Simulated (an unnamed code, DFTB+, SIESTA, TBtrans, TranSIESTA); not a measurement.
# hexatrienedithiolate between two Ag chains (relaxed at zero bias, lead layers held): electron transport

Aim: how much does the transmission of hexatrienedithiolate between two Ag chains (relaxed at zero bias, lead layers held) hang on the level of theory? The current runs along the third cell vector; the first and last atoms are layers of the leads.

Method: PBE, numerical atomic orbitals (DZP), PseudoDojo norm-conserving files converted to PSML; other levels are named step by step, in the first sound run; inputs show where later runs differ, in SIESTA 5.4.2, the unnamed code, TranSIESTA 5.4.2, TBtrans 5.4.2 and DFTB+ 25.1.

**1. Set-up**

The cell holds 24 atoms: 10 Ag, 2 S, 6 C and 6 H. Cell: a = 11.812 Å, b = 9.000 Å, c = 36.031 Å, α = 90.0°, β = 90.0°, γ = 90.0°. Regions: left electrode layer, 3 atoms (3 Ag); scattering region, 18 atoms (4 Ag, 2 S, 6 C and 6 H); right electrode layer, 3 atoms (3 Ag). Vacuum lies along a and b. The structure's axis is c.

**2. Relaxing the channel**

The cell was put together by a script, and a conductance hangs on how the channel binds, so the channel relaxes first, in a cell of fixed length. The input lists the atoms that are held; the electrode layers are among them, since they must match the electrode run.

RELAX.fdf

```
SystemLabel RELAX
NumberOfAtoms 24
NumberOfSpecies 4
%block ChemicalSpeciesLabel
  1 47 Ag
  2 16 S
  3 6 C
  4 1 H
%endblock ChemicalSpeciesLabel
LatticeConstant 1.0 Ang
%block LatticeVectors
  11.811589 0.000000 0.000000
  0.000000 9.000000 0.000000
  0.000000 0.000000 36.031157
%endblock LatticeVectors
AtomicCoordinatesFormat Ang
%block AtomicCoordinatesAndAtomicSpecies
  5.905794 4.500000 1.330000 1
  5.905794 4.500000 3.990000 1
  5.905794 4.500000 6.650000 1
  5.905794 4.500000 9.310000 1
  5.905794 4.500000 11.970000 1
  4.229246 4.499979 13.742790 2
  4.224707 4.499976 15.472441 3
  6.321977 4.499987 15.714273 4
  3.250008 4.499969 15.952167 4
  5.349394 4.499981 16.201617 3
  5.343712 4.499978 17.649282 3
  7.438836 4.499986 17.889561 4
  4.372763 4.499972 18.141596 4
  6.467887 4.499980 18.381874 3
  6.462204 4.499974 19.829539 3
  8.561589 4.499973 20.078994 4
  5.489620 4.499969 20.316882 4
  7.586889 4.499971 20.558718 3
  7.582346 4.499960 22.288369 2
  5.905794 4.500000 24.061157 1
  5.905794 4.500000 26.721157 1
  5.905794 4.500000 29.381157 1
  5.905794 4.500000 32.041157 1
  5.905794 4.500000 34.701157 1
%endblock AtomicCoordinatesAndAtomicSpecies
XC.Functional GGA
XC.Authors PBE
PAO.BasisSize DZP
PAO.EnergyShift 0.01 Ry
PAO.SplitNorm 0.15
Mesh.Cutoff 300 Ry
ElectronicTemperature 800 K
Spin non-polarized
MaxSCFIterations 100
SCF.MustConverge false
SCF.DM.Tolerance 0.0002
SCF.H.Tolerance 0.002 eV
SCF.Mixer.Method Pulay
SCF.Mixer.Weight 0.1
SCF.Mixer.History 10
WriteMullikenPop 1
%block kgrid.MonkhorstPack
  1 0 0 0.0
  0 1 0 0.0
  0 0 3 0.0
%endblock kgrid.MonkhorstPack
MD.TypeOfRun Broyden
MD.Steps 40
MD.MaxForceTol 0.05 eV/Ang
MD.MaxDispl 0.15 Ang
Geometry.Must.Converge false
WriteForces true
WriteMDXmol true
%block Geometry.Constraints
  atom [1 -- 3]
  atom [22 -- 24]
%endblock Geometry.Constraints
```

Launch:

```console
$ OMP_NUM_THREADS=1 mpirun -n 2 siesta RELAX.fdf > relax.out
```

Numbers of over 12 decimals in the logs are rounded to 6 here.

Output:

```text
[set-up: chosen lines alone; mixer, timer, moment and ruler lines and repeats of a warning are left out throughout]
                           *  WELCOME TO SIESTA  *
reinit: Reading from file RELAX.fdf
reinit: System Label: RELAX
Semicore shell(s) with  8 electrons included in the valence for Ag
%block PAO.Basis                 # Define Basis set
# WARNING: This information might be incomplete!
Ag                    5                    # Species label, number of l-shells
 n=4   0   1                         # n, l, Nzeta
   2.481
   1.000
 n=5   0   2                         # n, l, Nzeta
   6.899      5.057
   1.000      1.000
 n=4   1   1                         # n, l, Nzeta
   2.799
   1.000
 n=5   1   1                         # n, l, Nzeta
   6.899
   1.000
 n=4   2   2                         # n, l, Nzeta
   4.369      2.859
   1.000      1.000
S                     2                    # Species label, number of l-shells
 n=3   0   2                         # n, l, Nzeta
   4.449      3.085
   1.000      1.000
 n=3   1   2 P   1                   # n, l, Nzeta, Polarization, NzetaPol
   5.501      3.851
   1.000      1.000
C                     2                    # Species label, number of l-shells
 n=2   0   2                         # n, l, Nzeta
   4.484      3.048
   1.000      1.000
 n=2   1   2 P   1                   # n, l, Nzeta, Polarization, NzetaPol
   5.436      3.692
   1.000      1.000
H                     1                    # Species label, number of l-shells
 n=1   0   2 P   1                   # n, l, Nzeta, Polarization, NzetaPol
   5.233      3.529
   1.000      1.000
%endblock PAO.Basis
siesta: System type = chain
initatomlists: Number of atoms, orbitals, and projectors:     24   324   294
redata: Spin configuration                          = none
redata: Mesh Cutoff                                 =   300.0000 Ry
redata: Max. number of SCF Iter                     =      100
Total number of electrons:   232.000000
siesta: k-grid: Number of k-points = 2
  [ 1 -- 3 ]
  [ 22 -- 24 ]
                        Begin Broyden opt. move =      0
Attempting to read DM from file... Failed...
InitMesh: MESH = 128 x 96 x 384 = 4718592
InitMesh: Mesh cutoff (required, used) =   300.000   313.912 Ry
[...]
iscf     Eharris(eV)        E_KS(eV)     FreeEng(eV)     dDmax    Ef(eV) dHmax(eV)
   scf:    1   -43334.091107   -43656.709086   -43657.195253  1.915465 -2.276988 38.838641
   scf:    2   -43671.361708   -43765.504154   -43765.771531  1.040419 -3.284498 30.963096
   scf:    3   -43829.661160   -43815.954724   -43816.151067  0.683461 -3.943940  6.698645
   scf:    4   -43822.399125   -43819.663090   -43819.854795  0.201688 -4.061326  4.256104
   scf:    5   -43822.494245   -43821.565875   -43821.747656  0.161893 -4.181789  1.502106
   scf:    6   -43820.642379   -43821.547446   -43821.736531  0.139817 -4.257666  2.161008
   scf:    7   -43821.789533   -43821.835776   -43822.029387  0.076619 -4.216446  0.369379
   scf:    8   -43821.754254   -43821.826973   -43822.021875  0.032140 -4.190401  0.740054
   scf:    9   -43821.845489   -43821.838696   -43822.033717  0.011872 -4.190674  0.622588
   scf:   10   -43821.879699   -43821.865374   -43822.060494  0.015117 -4.180292  0.220262
   scf:   11   -43821.859021   -43821.867597   -43822.062071  0.015667 -4.176024  0.159666
   scf:   12   -43821.869991   -43821.869098   -43822.063747  0.003710 -4.180518  0.091210
[... 169 or more further cycles, with the geometry moves between them ...]
   scf:    1   -43822.528480   -43822.619560   -43822.813784  0.043233 -4.143787  0.669253
   scf:    2   -43804.438504   -43816.827031   -43816.857750  0.206000 -4.011603  8.696721
   scf:    3   -43823.480234   -43822.628817   -43822.821631  0.182603 -4.131795  0.579677
   scf:    4   -43822.639838   -43822.653397   -43822.847974  0.020773 -4.138810  0.120540
   scf:    5   -43822.652894   -43822.654430   -43822.848784  0.005359 -4.137402  0.065060
   scf:    6   -43822.654754   -43822.654630   -43822.849032  0.000972 -4.137867  0.033990
   scf:    7   -43822.654271   -43822.654588   -43822.849068  0.001806 -4.138634  0.025948
   scf:    8   -43822.654694   -43822.654683   -43822.849121  0.000985 -4.138389  0.006833
   scf:    9   -43822.654674   -43822.654681   -43822.849109  0.000216 -4.138323  0.013960
   scf:   10   -43822.654604   -43822.654661   -43822.849119  0.000654 -4.138555  0.008320
   scf:   11   -43822.654689   -43822.654678   -43822.849124  0.000282 -4.138467  0.001490
   scf:   12   -43822.654679   -43822.654679   -43822.849124  0.000012 -4.138463  0.001920
SCF Convergence by DM+H criterion
max |DM_out - DM_in|         :     0.0000124278
max |H_out - H_in|      (eV) :     0.0019202237
SCF cycle converged after 12 iterations
[...]
siesta: E_KS(eV) =           -43822.6547
[...]
Max    0.045098    constrained
[...]
outcoor: Relaxed atomic coordinates (Ang):
[...]
siesta: Final energy (eV):
siesta:  Band Struct. =   -6553.227057
siesta:       Kinetic =   15483.543233
siesta:       Hartree =   37612.086476
siesta:         Edftu =       0.000000
siesta:       Eso     =       0.000000
siesta:    Ext. field =       0.000000
siesta:         Exch. =   -6495.416139
siesta:         Corr. =    -383.891955
siesta:     Bulk bias =       0.000000
siesta:   Exch.-corr. =   -6879.308094
siesta:  Ion-electron =  -91370.383939
siesta:       Ion-ion =    1331.407645
siesta:       Ekinion =       0.000000
siesta: D3 dispersion =       0.000000
siesta:         Total =  -43822.654679
siesta:         Fermi =      -4.138463
siesta: Atomic forces (eV/Ang):
siesta:      1   -0.000635    0.000000   -0.009037
siesta:      2    0.001510    0.000000    0.012492
siesta:      3    0.001236   -0.000000   -0.155779
siesta:      4   -0.000681    0.000000   -0.014723
siesta:      5   -0.025161   -0.000002   -0.015107
siesta:      6   -0.000446    0.000001    0.032877
siesta:      7    0.021071   -0.000000    0.020222
siesta:      8    0.039985   -0.000001    0.011997
siesta:      9    0.035276    0.000003    0.044965
siesta:     10    0.033539    0.000001    0.007131
siesta:     11    0.002255    0.000001   -0.005578
siesta:     12   -0.014795    0.000000   -0.000188
siesta:     13    0.014762    0.000002    0.000271
siesta:     14   -0.002275    0.000003    0.004945
siesta:     15   -0.032579    0.000000   -0.006352
siesta:     16   -0.034978    0.000003   -0.045098
siesta:     17   -0.040319   -0.000000   -0.011839
siesta:     18   -0.021998    0.000002   -0.020776
siesta:     19    0.000452    0.000001   -0.032538
siesta:     20    0.025205   -0.000005    0.015116
siesta:     21    0.000682    0.000002    0.014672
siesta:     22   -0.001234   -0.000002    0.155786
siesta:     23   -0.001510    0.000000   -0.012494
siesta:     24    0.000636   -0.000000    0.009036
siesta: ----------------------------------------
siesta:    Tot   -0.000001    0.000010    0.000002
[...]
WARNING: BASIS_ENTHALPY and BASIS_HARRIS_ENTHALPY files are deprecated. They will be removed in future releases.
[...]
Mulliken Atomic Populations:
Atom #   charge [q] valence [e]  Species
     1     0.004737   18.995263  Ag
     2    -0.017570   19.017570  Ag
     3     0.030915   18.969085  Ag
     4    -0.082666   19.082666  Ag
     5     0.055086   18.944914  Ag
     6    -0.052515    6.052515  S
     7     0.251501    3.748499  C
     8    -0.219461    1.219461  H
     9    -0.199806    1.199806  H
    10     0.213780    3.786220  C
    11     0.227227    3.772773  C
    12    -0.211229    1.211229  H
    13    -0.211229    1.211229  H
    14     0.227226    3.772774  C
    15     0.213782    3.786218  C
    16    -0.199808    1.199808  H
    17    -0.219464    1.219464  H
    18     0.251503    3.748497  C
    19    -0.052510    6.052510  S
    20     0.055087   18.944913  Ag
    21    -0.082668   19.082668  Ag
    22     0.030914   18.969086  Ag
    23    -0.017569   19.017569  Ag
    24     0.004737   18.995263  Ag
--------------------
 Total    -0.000000
[...]
Job completed
Job completed
```

Relaxation path:

```
step  energy less that of the first step (eV)
   1                                   0.0000
   2                                  -0.0563
   3                                  -0.4438
   4                                  -0.4841
   5                                  -0.5215
   6                                  -0.5720
   7                                  -0.6790
   8                                  -0.6911
   9                                  -0.7053
  10                                  -0.7150
  11                                  -0.7286
  12                                  -0.7394
  13                                  -0.7460
  14                                  -0.7552
  15                                  -0.7688
  16                                  -0.7767
  17                                  -0.7823
```

The atoms that moved most (Å):

```
atom      dx     dy      dz  length
 Ag5  -0.216  0.000  -0.060   0.224
Ag20   0.216  0.000   0.060   0.224
  S6  -0.172  0.000  -0.114   0.206
 S19   0.172  0.000   0.114   0.206
  C7   0.074  0.000  -0.156   0.173
 C18  -0.074  0.000   0.156   0.173
 H13  -0.039  0.000  -0.136   0.142
 H12   0.039  0.000   0.136   0.142
```

This step gave:

* free energy: -43822.8491 eV
* Fermi energy: -4.138 eV
* orbitals: 324
* largest force component on a free atom: 0.04510 eV/Å
* geometry steps: 18

The path lists 17 of the run's 18 geometries; the energy of the last one is missing from the table. From the first geometry to the last the energy changes by -0.785 eV.

**3. The same cell by plane waves**

This step: PBE, plane waves with PAW; transmission by layers (unnamed code).

Plane waves have no basis tied to the atoms, so this run checks the orbital bases from outside. It uses PAW potentials and a periodic cell whose end atoms stand for the leads. Level: PBE, plane waves with PAW; transmission by layers.

input.yaml

```yaml
crystal:
  lattice:
    - [11.8115889132, 0.0, 0.0]
    - [0.0, 9.0, 0.0]
    - [0.0, 0.0, 36.0311569297]
  atoms:
    - { symbol: Ag, position: [0.4999999614, 0.5000000001, 0.0369124978] }
    - { symbol: Ag, position: [0.4999999614, 0.5000000001, 0.1107374933] }
    - { symbol: Ag, position: [0.4999999614, 0.5000000001, 0.1845624889] }
    - { symbol: Ag, position: [0.499495617, 0.4999999947, 0.2574921898] }
    - { symbol: Ag, position: [0.4817397148, 0.4999994961, 0.3305487729] }
    - { symbol: S, position: [0.3435318888, 0.4999977095, 0.3782425644] }
    - { symbol: C, position: [0.3639622437, 0.4999974599, 0.4250971564] }
    - { symbol: H, position: [0.5455665, 0.4999987261, 0.4343059411] }
    - { symbol: H, position: [0.2805901775, 0.4999966508, 0.4397591207] }
    - { symbol: C, position: [0.461076674, 0.4999979577, 0.4479582819] }
    - { symbol: C, position: [0.4536543074, 0.4999974983, 0.4875190826] }
    - { symbol: H, position: [0.6331188411, 0.4999982726, 0.5002889645] }
    - { symbol: H, position: [0.3668816924, 0.4999968998, 0.499710934] }
    - { symbol: C, position: [0.5463465353, 0.4999976992, 0.5124811852] }
    - { symbol: C, position: [0.5389234664, 0.4999971789, 0.5520415325] }
    - { symbol: H, position: [0.7194100376, 0.4999972332, 0.5602408486] }
    - { symbol: H, position: [0.4544346882, 0.4999968202, 0.5656938403] }
    - { symbol: C, position: [0.6360392461, 0.4999969086, 0.5749029879] }
    - { symbol: S, position: [0.6564688736, 0.4999956019, 0.6217572108] }
    - { symbol: Ag, position: [0.5182598514, 0.4999990147, 0.6694510402] }
    - { symbol: Ag, position: [0.5005039458, 0.500000363, 0.7425078334] }
    - { symbol: Ag, position: [0.4999999614, 0.5000000001, 0.8154375132] }
    - { symbol: Ag, position: [0.4999999614, 0.5000000001, 0.8892625088] }
    - { symbol: Ag, position: [0.4999999614, 0.5000000001, 0.9630875044] }
kpoints:
  mp_grid: { grid: [1, 1, 3] }
hamiltonian:
  xc: pbe
scf:
  occupations: { method: fermi_dirac, width: 0.05 }
output:
  transmission:
    leads: [[0, 1]]
    e_range: [-2.0, 2.0]
    de: 0.05
    kmesh: [1, 1]
    reduced_basis: true
  write_potential: true
  write_density: true
  volumetric_format: npy
```

Launch:

```console
$ dft run input.yaml --threads 2 --pin off --max-ram 4096MiB --backend cpu --events-out ev --progress --plain --runs-dir out
```

Output:

```text
Warning: the atoms were moved onto the symmetric positions of the space group found under crystal.symmetry.tolerance 1.0e-5 (fractional; no operation is sought that the atoms, as they stand in a round, miss by more than twice it, and no atom is moved by as much as it), and the run uses the moved positions. Before a round's move an operation carried an atom to 5.03e-5 Å from where it should land, the largest such dist [...]
Engine: dft, x86_64-unknown-linux-gnu
Pseudopotentials: kind: paw
Pseudopotential: Ag, paw, valence charge 19, recommended cutoff 420 eV (normal), Ag.paw
Pseudopotential: S, paw, valence charge 6, recommended cutoff 420 eV (normal), S.paw
Pseudopotential: C, paw, valence charge 4, recommended cutoff 420 eV (normal), C.paw
Pseudopotential: H, paw, valence charge 1, recommended cutoff 420 eV (normal), H.paw
Functional definition: PBE
  parameter kappa = 0.804
  parameter beta = 0.066725
  exchange = pbe_x(kappa = kappa, mu = beta*pi^2/3)
  correlation = pbe_c(beta = beta)
Crystal: 24 atoms, lattice volume = 3830.267 Å³
Basis set: ecut = 420 eV, 74785 PW (Γ)
Bands: 140, of which v1, the nominal top of the filled ones, is band 116 counted from 1 (115 counted from 0)
Symmetry: 4 space group operations
Space group: P2/m (ITA 10), of the structure as read, at distance tolerance 1.6e-4 Å
k-points: 2 of 3
Non-local potential: Ag, projectors of the file, l = 0: 3, l = 1: 2, l = 2: 2, l = 3: 1
Non-local potential: S, projectors of the file, l = 0: 2, l = 1: 2, l = 2: 2
Non-local potential: C, projectors of the file, l = 0: 2, l = 1: 2, l = 2: 1
Non-local potential: H, projectors of the file, l = 0: 2, l = 1: 1
PAW form: soft (Blöchl's): semilocal exchange-correlation on the pseudo side does not see the compensation charge
PAW one-centre angular grid: Ag, 590 points (default); XC on 64 Gauss nodes
PAW one-centre angular grid: S, 110 points (default); XC on 64 Gauss nodes
PAW one-centre angular grid: C, 110 points (default); XC on 64 Gauss nodes
PAW one-centre angular grid: H, 110 points (default); XC on 64 Gauss nodes
Initial density: superposition of atomic densities (neutral atoms: chi_scale 0, normalization atom), corrected by the library's trained network
Initial wavefunctions: pseudopotential atomic-orbital guess
Functional: x = pbe(κ = 0.804, μ = 0.219515), c = pbe(β = 0.066725)
SCF iter   1: F=—  HF=-79296.072715 eV  |F-HF|=—  |Δ(HF+E_count)|=         —  Δρ=3.33e-3  dr2=3.78e0  ethr=1.77e-3  ⟨swp⟩=8.0  Hψ=1267  notcnv=0  defer=11
preconditioner: auto → LDOS  [insulator: Δε(μ)=0.326 eV  Ē_g=7.425 eV  σ=0.050 eV  W_gap=0.93  n_scr=312 (ndim 8)  ℏωp=7.4 eV  f_vac=0.811  D(μ)=2.86/eV (n_scr^D=4)  ε∞_Penn≈2.0  β→1.0]
[...]
SCF iter  10: F=—  HF=-79295.849447 eV  |F-HF|=—  |Δ(HF+E_count)|=   7.91e-4  Δρ=1.30e-5  dr2=1.92e-5  ethr=1.85e-8  ⟨swp⟩=1.5  Hψ=281  notcnv=0  defer=31
SCF iter  11: F=—  HF=-79295.849453 eV  |F-HF|=—  |Δ(HF+E_count)|=   5.18e-6  Δρ=7.22e-6  dr2=4.66e-6  ethr=8.30e-9  ⟨swp⟩=2.0  Hψ=251  notcnv=0  defer=31
SCF iter  12: F=—  HF=-79295.849455 eV  |F-HF|=—  |Δ(HF+E_count)|=   2.01e-6  Δρ=3.52e-6  dr2=8.55e-7  ethr=2.01e-9  ⟨swp⟩=2.0  Hψ=393  notcnv=0  defer=31
SCF iter  13: F=—  HF=-79295.849455 eV  |F-HF|=—  |Δ(HF+E_count)|=   5.14e-7  Δρ=1.76e-6  dr2=3.17e-7  ethr=3.68e-10  ⟨swp⟩=2.0  Hψ=381  notcnv=0  defer=31
SCF iter  14: F=—  HF=-79295.849455 eV  |F-HF|=—  |Δ(HF+E_count)|=   9.06e-8  Δρ=1.46e-6  dr2=2.03e-7  ethr=1.37e-10  ⟨swp⟩=3.0  Hψ=395  notcnv=0  defer=31
SCF iter  15: F=-79295.849455 eV  HF=-79295.849455 eV  |F-HF|=1.54e-9  |Δ(HF+E_count)|=   4.76e-8  Δρ=9.35e-7  dr2=7.14e-8  ethr=4.31e-11  ⟨swp⟩=16.5  Hψ=1405  notcnv=0
smearing: bands 115 to 116 share 2.001 electrons (they would hold 2.000 with every lower band full and every higher one empty; bands counted from 0; each is filled to between 0.4866 and 0.5147 of a full level; at each k-point the levels lie within 5.6e-3 eV, against a smearing width of 0.0500 eV). The entropy term TS of this state is 0.1389 eV
SCF 1 converged in 15 iterations: F = -79295.849455 eV  dr2 = 7.14e-8
[...]
WARN: The input density's exchange-correlation potential varies sharply where the density is thin. Do not read a vacuum level from v_tot or v_xc, or from such a field of the output density. On a cell that repeats whose density bears no net charge and no dipole along the vacuum's axis use v_es (v_loc + v_h of the components); under efield.dipole_correction with no amplitude use v_es + v_field, which holds any external [...]
SCF converged after 15 iterations
the last check of whether an eigenvalue changes by more than its tolerance under the output density was not made (no_room)
Free energy (F): -79295.849455 eV
Harris-Foulkes:  -79295.849455 eV  (|F-HF|=1.54e-9)
Internal energy: -79295.710539 eV  (E = F + TS)
E sigma→0 (E₀):  -79295.779997 eV
Entropy (-TS):   -0.138917 eV (-5.788 meV/atom)
Fermi energy:    -3.631174 eV
--- Per-component energies (eV) ---
  E_band       = -6505.438449
  E_kinetic    = 6107.217697
  E_local      = -82076.780416  (includes V_loc(G=0)·N_el)
  E_nonlocal   = 1046.660607
  E_hartree    = 37768.972785
  E_xc         = -2357.693321
  E_vxc        = -2910.566694  (∫ρ·V_xc dr)
  E_paw        = -40842.228188  (= ΣΔE_a)
  E_vpaw       = -4209.912491  (= ΣTr[D̂ρ^β])
  E_aug_tail   = -0.004733  (compensation charges beyond the density's cutoff)
  E_ewald      = 1058.145030
  E_smearing   = -0.138917  (= −TS)
  E_closure    = 0.000000  (closes the sum)
  Σ components = -79295.849455   (vs F -79295.849455, Δ=0.00e0)
--- Band table (eV) ---
  k-point 0: bands = [... 112 lower, -4.5610, -4.3441, -4.0260, -3.6335, -3.6285, -3.0983, -2.3740, -1.7807, ... 20 higher]
  k-point 1: bands = [... 112 lower, -4.5606, -4.3446, -4.0255, -3.6341, -3.6285, -3.0978, -2.3746, -1.7808, ... 20 higher]
Error: transmission: the layers need 3.39 GiB and 3.28 GiB are left: raise the memory limit; a lower cutoff, a narrower range of energies or a smaller cross-section takes less, and so, most of all in a narrow cell, do fewer energies or wavevectors
```

Run time: 1.9 min. Hardware: 2 threads; peak memory 3.3 GiB.

The run ended with an error.

The program's message: “Error: transmission: the layers need 3.39 GiB and 3.28 GiB are left: raise the memory limit; a lower cutoff, a narrower range of energies or a smaller cross-section takes less, and so, most of all in …”

(Part 1 of 5 ends here.)

[Logs are printed without paths, hosts, clocks, repeated set-up lines and the standing remarks that a program may print on its own settings, such as how far it seeks lower states.]

[Hosts, paths, dates, database ids (printed as entryN), source tags and the programs' standing remarks are cut or masked in the printed files.]

[The hand estimate by Mott's formula is printed only where it lies within 25 % of the full integral.]
